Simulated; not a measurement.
# How fast states decay through Sr2CuO2F, part 2 of 3

Aim: relax a made-up compound, Sr2CuO2F, and see how good a tunnel barrier it would be. It is built by putting F for Br in the Sr2CuBrO2 structure of space group R-3m, with the volume rescaled by atomic radii. The parent structure comes from the Materials Project.

PBEsol DFT, plane waves, PAW files (the session's first sound run).

So far. Step 2 (Relaxing the new crystal): The largest force component on a free atom ends at 0.0011 eV/Å.

The structure was built from a prototype and need not be the compound's stable phase.

## 3. The bulk crystal and its band edges

The energy window and the wavevectors of the next steps follow from the band edges, so these are searched first, off the mesh as well.

File input.yaml:

```yaml
crystal:
  lattice:
    - [1.95270812, 1.1273965587, 8.1779767534]
    - [-1.95270812, 1.1273965587, 8.1779767534]
    - [0.0, -2.2547931175, 8.1779767534]
  atoms:
    - { symbol: Sr, position: [0.267605055, 0.267605055, 0.267605055] }
    - { symbol: Sr, position: [0.732394945, 0.732394945, 0.732394945] }
    - { symbol: Cu, position: [0.5, 0.5, 0.5] }
    - { symbol: F, position: [0.0, 0.0, 0.0] }
    - { symbol: O, position: [0.4270015662, 0.4270015662, 0.4270015662] }
    - { symbol: O, position: [0.5729984338, 0.5729984338, 0.5729984338] }
kpoints:
  mp_grid: { grid: [8, 8, 8] }
  band_path: { path: [VBM, CBM], npoints: 30 }
scf:
  occupations: { method: fixed }
hamiltonian:
  xc: pbesol
output:
  eigenvalues: true
  write_potential: true
  write_density: true
  volumetric_format: npy
  elf: true
```

Run with:

```bash
dft run input.yaml --threads 2 --pin off --max-ram 4096MiB --backend cpu --events-out ev --progress --plain --runs-dir out
```

Numbers of over 12 decimals in the logs are rounded to 6 here.

What it wrote:

```text
[...]
Crystal: 6 atoms, lattice volume = 108.022 Å³
Basis set: ecut = 420 eV, 2145 PW (Γ), FFT grids on a1−a2, a2, −a2+a3
Bands: 35, of which v1, the nominal top of the filled ones, is band 29 counted from 1 (28 counted from 0)
Symmetry: 12 space group operations
[...]
k-points: 65 of 512
[...]
SCF iter   1: F=—  HF=-15502.118171 eV  |F-HF|=—  |Δ(HF+E_count)|=         —  Δρ=1.30e-2  dr2=1.44e-1  ethr=1.77e-3  ⟨swp⟩=5.2  Hψ=9533  notcnv=0  defer=181
[...]
SCF iter   8: F=-15502.085041 eV  HF=-15502.085041 eV  |F-HF|=4.55e-8  |Δ(HF+E_count)|=   2.66e-7  Δρ=9.15e-6  dr2=8.85e-8  ethr=1.72e-10  ⟨swp⟩=11.3  Hψ=13061  notcnv=0
SCF 1 converged in 8 iterations: F = -15502.085041 eV  dr2 = 8.85e-8
[...]
NSCF: frozen V_eff on 32 k-points
[...]
SCF converged after 8 iterations
Free energy (F): -15502.085041 eV
[...]
Internal energy: -15502.085041 eV  (E = F + TS)
E sigma→0 (E₀):  -15502.085041 eV
Fermi energy:    7.099840 eV
[...]
--- Band table (eV; the first three rows and the last of 65) ---
  k-point 0: bands = [... 25 lower, 5.9021, 5.9021, 6.8079, 6.8079, 9.1640, 11.8416, 12.3579, 12.8768, ... 2 higher]
  k-point 1: bands = [... 25 lower, 5.8929, 5.9281, 6.8246, 6.8461, 9.3657, 11.7905, 12.3129, 12.8832, ... 2 higher]
  k-point 2: bands = [... 25 lower, 5.9364, 5.9912, 6.8568, 6.9448, 9.7402, 11.4934, 12.1747, 12.6166, ... 2 higher]
  k-point 64: bands = [... 25 lower, 5.9029, 5.9029, 6.8459, 6.8459, 9.8322, 10.3257, 12.5420, 12.8353, ... 2 higher]
```

Wall time 18 s (2 threads of Arm Neoverse V2, shared host); peak memory 0.47 GiB.

In the SCF lines HF is the Harris–Foulkes energy and dr2 the Hartree energy of the density residual, in eV; the loop may stop once dr2 is under the threshold and the program's other checks hold. Hψ counts applications of the Hamiltonian.

Numbers from this step:

```
free energy         : -15502.0850 eV
Fermi energy        : 7.100 eV
gap on the k-mesh   : 2.064 eV
gap on path         : 2.064 eV, by band count; negative where bands overlap
direct gap on path  : 2.356 eV
edge places on path : 0, 0.9376 1/A along the path
```

The electronic bands at the labelled points (eV, zero at the Fermi level (highest filled level under fixed occupations); v1 is the highest filled band, c1 the lowest empty one):

```
  point     v4     v3     v2     v1    c1    c2    c3    c4
    VBM  -1.02  -0.56  -0.14   0.00  2.67  4.36  4.40  5.36
halfway  -1.16  -1.11  -0.24  -0.15  2.64  4.39  5.07  5.52
    CBM  -1.20  -1.20  -0.29  -0.29  2.06  4.74  5.26  5.78
```

Electrostatic potential energy in the ac plane of the cell as run, not the conventional one, at fractional y = 0.000, with atoms of F within 0.2 Å of it. With pseudopotentials it is smooth inside the atoms' cores, unlike the true potential.

Values in eV, 13 rows by 16 columns, each cell a mean:
```
-22 -19   5   9   9   9  10  11  11  11  11  11  10  10  10  -2
  5 -13 -13   8   8   6   6   8  10  11  11  11  11  11  10  10
 10   9   5   8   9   7   3   3   6   9  11  11  11  11  11  10
  9   8   8   9  10   9   5   0  -2   3   8  10  11  11  11  11
 10   8   6   6   8   9   8   4  -3  -7   0   7  10  11  11  11
 11   9   6   2   2   5   8   8   4  -3  -7   0   7  10  11  11
 11  11   9   5  -2  -4   2   7   8   6   1  -3   1   7  10  11
 11  11  11   9   4  -4  -8   0   6   8   7   4   2   4   8  10
 11  11  11  11   9   5  -3  -6   1   6   9   9   7   6   7   9
 10  11  11  11  11  10   7   1  -1   3   7  10  10   9   9   9
 10  10  11  11  11  11  10   8   5   3   5   8   9   1   4  10
  9  10  10  11  11  11  11  11  10   8   7   8   9  -1 -21 -10
-17   6  10  10  10  11  11  11  11  11  10   9   9  10  -6 -23
```
Columns run along a (8.5 Å; values clipped at the 3rd and 97th percentile), rows up along c (8.5 Å). Atoms in or near the plane, at fractional coordinates: F at (0.00, 0.00).

Valence density in the ac plane of the cell as run, not the conventional one, at fractional y = 0.000, with atoms of F within 0.2 Å of it. It is the smooth field of the valence electrons, not physical close to the nuclei.

Ten steps, logarithmic in the rise over the least value, from '0' (0 e/Å³) to '9' (11 e/Å³), each cell a mean:
```
997310000000000000000147
798620000000000000000014
368742001000000000000001
135653101111000000000000
012443211122100000000000
000123211123210000000000
000011110123332100000000
000111110012443210000000
000111100001344321000000
000122110000134432000000
000012321000013443100000
000012332100001343210000
000001344310000123321000
000000234431000012221000
000000123443100001111000
000000012344210000111100
000000001234321011110000
000000000123331111221000
000000000001222111333200
000000000000112111245421
100000000000001110146763
310000000000000000025887
731000000000000000013699
973100000000000000001379
```
Columns run along a (8.5 Å), rows up along c (8.5 Å). Atoms in or near the plane, at fractional coordinates: F at (0.00, 0.00).

ELF in the ac plane of the cell as run, not the conventional one, at fractional y = 0.000, with atoms of F within 0.2 Å of it. It is the smooth field of the valence electrons, not physical close to the nuclei.

Ten even steps from '_' (0.01) to '@' (0.80), each cell a mean:
```
##%%@@##..________________________________--%%@@
@@%%@@@@++..______________..________________--%%
##@@@@@@%%--________________....______________--
::**@@@@@@##::__..::..______......______________
__..++%%@@%%==____----::..____........__________
______--**##**::__::==++--..____........________
________..--++--____--****==::____......________
____________..::..__..++##**++::____......______
______..::..__________::**####++::____......____
______..::--::..________::**####++::____....____
________::==++==..________--**##**==..______..__
________..--++**++::________::**##**--..________
__________..==**##**--________::++**++::________
____..______::==####**--________..--==--..______
____......____::++####**::__________::--::______
______......____::++####++..____..______..______
________......____::==****==..__::--::__________
________........____::==++++::__..++**==::______
__________........____..--==--..__--##%%##--..__
____________........____..::::::__..**@@@@%%++..
::______________....________....____--%%@@@@@@##
##--______________....________________++@@@@@@@@
@@##--________________________________..**@@%%%%
##@@##::________________________________::##@@##
```
Columns run along a (8.5 Å), rows up along c (8.5 Å). Atoms in or near the plane, at fractional coordinates: F at (0.00, 0.00).

The searched edges give 2.06 eV, as on the mesh.

## 4. Complex bands

This step: PBEsol DFT, plane waves, PAW files; complex bands by layer matching along the plane's normal.

The same crystal is laid in a cell whose first two vectors span the (101) plane (indices of the standard conventional cell, whose axes can be ordered otherwise than in the bulk input). At fixed energy and wavevector in the plane the solver finds all kz, real and complex. A few wavevectors are listed, (0, 0) and (-0.5, 0) in units of the plane's reciprocal vectors; the slowest state needn't be among them.

File input.yaml:

```yaml
crystal:
  lattice:
    - [3.90541624, 0.0, 0.0]
    - [1.95270812, 8.255321119, 0.0]
    - [1.95270812, -0.461892269, 3.350501834]
  atoms:
    - { symbol: Sr, position: [0.46478989, 0.802815165, 0.267605055] }
    - { symbol: Sr, position: [0.53521011, 0.197184835, 0.732394945] }
    - { symbol: Cu, position: [0.0, 0.5, 0.5] }
    - { symbol: F, position: [0.0, 0.0, 0.0] }
    - { symbol: O, position: [0.1459968676, 0.2810046986, 0.4270015662] }
    - { symbol: O, position: [0.8540031324, 0.7189953014, 0.5729984338] }
kpoints:
  mp_grid: { grid: [8, 8, 8] }
scf:
  occupations: { method: fixed }
hamiltonian:
  xc: pbesol
output:
  eigenvalues: true
  transmission:
    leads: [[0, 0]]
    kpoints: [[0.0, 0.0], [-0.5, 0.0]]
    e_range: [-1.0, 3.06]
    de: 0.07
```

What it wrote:

```text
[...]
Crystal: 6 atoms, lattice volume = 108.022 Å³
Basis set: ecut = 420 eV, 2145 PW (Γ)
Bands: 35, of which v1, the nominal top of the filled ones, is band 29 counted from 1 (28 counted from 0)
Symmetry: 12 space group operations
[...]
k-points: 65 of 512
[...]
SCF iter   1: F=—  HF=-15502.117912 eV  |F-HF|=—  |Δ(HF+E_count)|=         —  Δρ=1.30e-2  dr2=1.44e-1  ethr=1.77e-3  ⟨swp⟩=5.2  Hψ=9522  notcnv=0  defer=184
[...]
SCF iter   8: F=-15502.085049 eV  HF=-15502.085049 eV  |F-HF|=4.47e-8  |Δ(HF+E_count)|=   2.57e-7  Δρ=9.20e-6  dr2=8.92e-8  ethr=1.72e-10  ⟨swp⟩=11.4  Hψ=12982  notcnv=0
SCF 1 converged in 8 iterations: F = -15502.085049 eV  dr2 = 8.92e-8
[...]
transmission: 8 of 16 steps passed
transmission: 16 of 16 steps passed
SCF converged after 8 iterations
Free energy (F): -15502.085049 eV
[...]
Internal energy: -15502.085049 eV  (E = F + TS)
E sigma→0 (E₀):  -15502.085049 eV
Fermi energy:    7.099844 eV
[...]
--- Band table (eV; the first three rows and the last of 65) ---
  k-point 0: bands = [... 25 lower, 5.9021, 5.9021, 6.8079, 6.8079, 9.1640, 11.8416, 12.3579, 12.8768, ... 2 higher]
  k-point 1: bands = [... 25 lower, 5.8929, 5.9281, 6.8246, 6.8461, 9.3657, 11.7905, 12.3129, 12.8832, ... 2 higher]
  k-point 2: bands = [... 25 lower, 5.9364, 5.9912, 6.8568, 6.9448, 9.7402, 11.4935, 12.1747, 12.6166, ... 2 higher]
  k-point 64: bands = [... 25 lower, 5.9998, 6.5703, 6.9991, 7.0617, 10.2114, 10.9508, 12.0161, 12.3760, ... 2 higher]
--- Transmission ---
  basis      : 285 plane waves across, 8 finite elements along
  points     : 2, as listed
  energies   : 59 from -1.000000 to 3.060000 eV about the Fermi level, 0.070000 eV apart; the leads are filled to 1.032061 eV, and channels, transmission and decay are at 1.030000 eV
  crystal 0  : Sr2F1O2Cu1, at the sites [0, 0], period 3.3505 Å: whole cells are its period
    offset         : up to 0.0000 Å between an atom of the period and one for which it stands
    channels       : 0.000000e0 a spin
    conductance    : none, the energies end too early or step too widely for 300 K: set another output.transmission.e_range or a lower de, or, where they end at an eighth of basis.ecutwfc, a higher one
    slowest decay  : 0.3502 /Å at (0.0000, 0.0000)
```

The job ended after 1.7 min (2 threads; peak memory 0.94 GiB).

Numbers from this step:

| Item | Value |
| --- | --- |
| level to which the leads are filled | 1.032 eV from the Fermi level |
| decay constant at the filling level, zone centre | 0.3502 Å⁻¹ |
| decay constant at the filling level, slowest listed point | 0.3502 Å⁻¹ |

K parallel (0, 0); values up to 1.5 1/Å, a degenerate pair printed once or twice; energies at which all values exceed this have no row. The Im kz of the slowest decaying states by energy, zero at the highest filled level on the SCF mesh:

```csv
energy (eV),decay 1 (Å⁻¹),decay 2 (Å⁻¹),decay 3 (Å⁻¹),decay 4 (Å⁻¹)
-1.00,0.195,0.471,0.547,0.632
-0.86,0.461,0.520,0.549,0.691
-0.65,0.438,0.548,0.661,0.706
-0.51,0.0962,0.407,0.522,0.534
-0.37,0.192,0.321,0.327,0.492
-0.16,0.300,0.535,0.714,0.752
-0.02,0.223,0.382,0.615,0.668
0.12,0.270,0.337,0.444,0.602
0.33,0.306,0.509,0.521,0.543
0.47,0.322,0.495,0.545,0.579
0.61,0.333,0.474,0.545,0.633
0.82,0.345,0.445,0.544,0.696
0.96,0.349,0.425,0.542,0.725
1.10,0.351,0.404,0.540,0.719
1.24,0.351,0.380,0.537,0.712
1.45,0.339,0.347,0.531,0.700
1.59,0.305,0.342,0.527,0.691
1.73,0.263,0.334,0.522,0.681
1.94,0.168,0.316,0.514,0.666
2.08,0.300,0.508,0.655,0.678
2.22,0.277,0.502,0.644,0.668
2.43,0.224,0.492,0.626,0.653
2.57,0.158,0.485,0.614,0.642
2.71,0.478,0.602,0.630,0.869
2.92,0.165,0.467,0.585,0.611
3.06,0.210,0.460,0.575,0.598
```

K parallel (-0.5, 0); values up to 1.5 1/Å, a degenerate pair printed once or twice; energies at which all values exceed this have no row. Table of Im kz of the slowest decaying states by energy, zero at the highest filled level on the SCF mesh:

```
energy (eV)  decay 1 (Å⁻¹)  decay 2 (Å⁻¹)  decay 3 (Å⁻¹)  decay 4 (Å⁻¹)
      -1.00          0.191          0.192          0.479          0.522
      -0.79          0.330          0.479          0.527          0.818
      -0.58          0.126          0.447          0.499          0.759
      -0.37          0.362          0.435          0.453          0.580
      -0.16          0.241          0.398          0.615          0.752
      -0.02          0.355          0.388          0.776          0.777
       0.19          0.373          0.404          0.482          0.492
       0.40          0.425          0.457          0.544          0.552
       0.61          0.445          0.484          0.586          0.592
       0.82          0.452          0.497          0.620          0.621
       1.03          0.449          0.500          0.641          0.652
       1.24          0.439          0.495          0.653          0.687
       1.45          0.423          0.481          0.659          0.710
       1.66          0.401          0.458          0.660          0.686
       1.87          0.371          0.423          0.656          0.657
       2.08          0.331          0.373          0.631          0.648
       2.22          0.298          0.328          0.616          0.641
       2.43          0.227          0.229          0.593          0.627
       2.64         0.0801          0.570          0.610          0.617
       2.85          0.549          0.587          0.589          0.669
       3.06         0.0750          0.527          0.557          0.564
```

At the listed wavevectors the last open channel is at -0.02 eV and the next at +2.08 eV on the grid. At +1.03 eV, the grid energy nearest the filling level (the middle of the gap on the SCF mesh), the slowest state at the listed wavevectors decays with κ = 0.350 Å⁻¹, its amplitude falling by e over 2.9 Å. Through 1 nm of this crystal that state's transmission falls by exp(−2 × 0.350 Å⁻¹ × 10 Å) = 9.1e-4.

## 5. Decay over the two-dimensional zone

The listed points could miss the slowest state, so one energy near mid-gap is solved on a mesh of 12×4.

Changes to input.yaml since step 4:

```diff
@@ -20,6 +20,2 @@
   eigenvalues: true
-  transmission:
-    leads: [[0, 0]]
-    kpoints: [[0.0, 0.0], [-0.5, 0.0]]
-    e_range: [-1.0, 3.06]
-    de: 0.07
+  transmission: { leads: [[0, 0]], kmesh: [12, 4], e_range: [1.03, 1.04], de: 0.05 }
```

What it wrote:

```text
[...]
Crystal: 6 atoms, lattice volume = 108.022 Å³
Basis set: ecut = 420 eV, 2145 PW (Γ)
Bands: 35, of which v1, the nominal top of the filled ones, is band 29 counted from 1 (28 counted from 0)
Symmetry: 12 space group operations
[...]
k-points: 65 of 512
[...]
SCF iter   1: F=—  HF=-15502.117912 eV  |F-HF|=—  |Δ(HF+E_count)|=         —  Δρ=1.30e-2  dr2=1.44e-1  ethr=1.77e-3  ⟨swp⟩=5.2  Hψ=9522  notcnv=0  defer=184
[...]
SCF iter   8: F=-15502.085049 eV  HF=-15502.085049 eV  |F-HF|=4.47e-8  |Δ(HF+E_count)|=   2.57e-7  Δρ=9.20e-6  dr2=8.92e-8  ethr=1.72e-10  ⟨swp⟩=11.4  Hψ=12982  notcnv=0
SCF 1 converged in 8 iterations: F = -15502.085049 eV  dr2 = 8.92e-8
[...]
transmission: 24 of 208 steps passed
transmission: 48 of 208 steps passed
[...]
transmission: 208 of 208 steps passed
SCF converged after 8 iterations
Free energy (F): -15502.085049 eV
[...]
Internal energy: -15502.085049 eV  (E = F + TS)
E sigma→0 (E₀):  -15502.085049 eV
Fermi energy:    7.099844 eV
[...]
--- Band table (eV; the first three rows and the last of 65) ---
  k-point 0: bands = [... 25 lower, 5.9021, 5.9021, 6.8079, 6.8079, 9.1640, 11.8416, 12.3579, 12.8768, ... 2 higher]
  k-point 1: bands = [... 25 lower, 5.8929, 5.9281, 6.8246, 6.8461, 9.3657, 11.7905, 12.3129, 12.8832, ... 2 higher]
  k-point 2: bands = [... 25 lower, 5.9364, 5.9912, 6.8568, 6.9448, 9.7402, 11.4935, 12.1747, 12.6166, ... 2 higher]
  k-point 64: bands = [... 25 lower, 5.9998, 6.5703, 6.9991, 7.0617, 10.2114, 10.9508, 12.0161, 12.3760, ... 2 higher]
--- Transmission ---
  basis      : 285 plane waves across, 8 finite elements along
  points     : 26, standing for a mesh of 12 x 4
  energies   : 1 from 1.030000 to 1.030000 eV about the Fermi level; the leads are filled to 1.032061 eV, and channels, transmission and decay are at 1.030000 eV
[...]
channels       : 0.000000e0 a spin
    conductance    : none, crystal 0 has no channel at the energies, or these end too early or step too widely for 300 K: set another output.transmission.e_range or a lower de, or, where they end at an eighth of basis.ecutwfc, a higher one
    slowest decay  : 0.3502 /Å at (0.0000, 0.0000)
```

It took 71 s on 2 threads; peak memory 0.6 GiB.

This step gave:

```
least decay constant on the mesh : 0.3502 Å⁻¹
```

Slowest decay constant (1/Å; 0 where a channel is open) over k1 and k2. At 1.0300 eV from the Fermi level.

Ten even steps from '_' (0.350) to '@' (0.543):
```
**##@@%%--______--##%%**
++**%%##--______--##%%**
****%%##--______--%%@@##
++**@@%%--..__..--%%@@**
```
Columns: k1 (b1) from -0.5 to 0.417; rows upwards: k2 (b2) from -0.5 to 0.25.

The least value on the mesh is 0.350 Å⁻¹ at +1.03 eV. At that energy the listed points give about 0.350 Å⁻¹ by interpolation, so the mesh holds no clearly slower state.

## 6. Band edges at another level

This step: PBEsol DFT, plane waves, JTH PAW files.

The edges again with JTH files, at the same atoms.

File input.yaml:

```yaml
crystal:
  lattice:
    - [1.95270812, 1.1273965587, 8.1779767534]
    - [-1.95270812, 1.1273965587, 8.1779767534]
    - [0.0, -2.2547931175, 8.1779767534]
  atoms:
    - { symbol: Sr, position: [0.267605055, 0.267605055, 0.267605055] }
    - { symbol: Sr, position: [0.732394945, 0.732394945, 0.732394945] }
    - { symbol: Cu, position: [0.5, 0.5, 0.5] }
    - { symbol: F, position: [0.0, 0.0, 0.0] }
    - { symbol: O, position: [0.4270015662, 0.4270015662, 0.4270015662] }
    - { symbol: O, position: [0.5729984338, 0.5729984338, 0.5729984338] }
kpoints:
  mp_grid: { grid: [8, 8, 8] }
  band_path: { path: [VBM, CBM], npoints: 30 }
scf:
  occupations: { method: fixed }
hamiltonian:
  xc: pbesol
  pseudopotentials: { kind: paw, source: jth }
output:
  eigenvalues: true
```

What it wrote:

```text
Error: inconsistent input (hamiltonian.pseudopotentials.source, hamiltonian.xc, hamiltonian.pseudopotentials.xc_functional): this build's library has no table of `source: jth` for `kind: paw` and the PBEsol files: it has one for `kind: paw` and the PBE files, or for `kind: paw` and the LDA files. Leave `source` out
```

Elapsed: 0.03 s, on 2 threads; peak memory 0.037 GiB.

The program refused the input before any cycle.

The program's message: “Error: inconsistent input (hamiltonian.pseudopotentials.source, hamiltonian.xc, hamiltonian.pseudopotentials.xc_functional): this build's library has no table of `source: jth` for `kind: paw` and the …”

[end of part 2 of 3]

[Logs are printed without paths, hosts, clocks, repeated set-up lines and the standing remarks that a program may print on its own settings, such as how far it seeks lower states.]

[Hosts, paths, dates, database ids (printed as entryN), source tags and the programs' standing remarks are cut or masked in the printed files.]
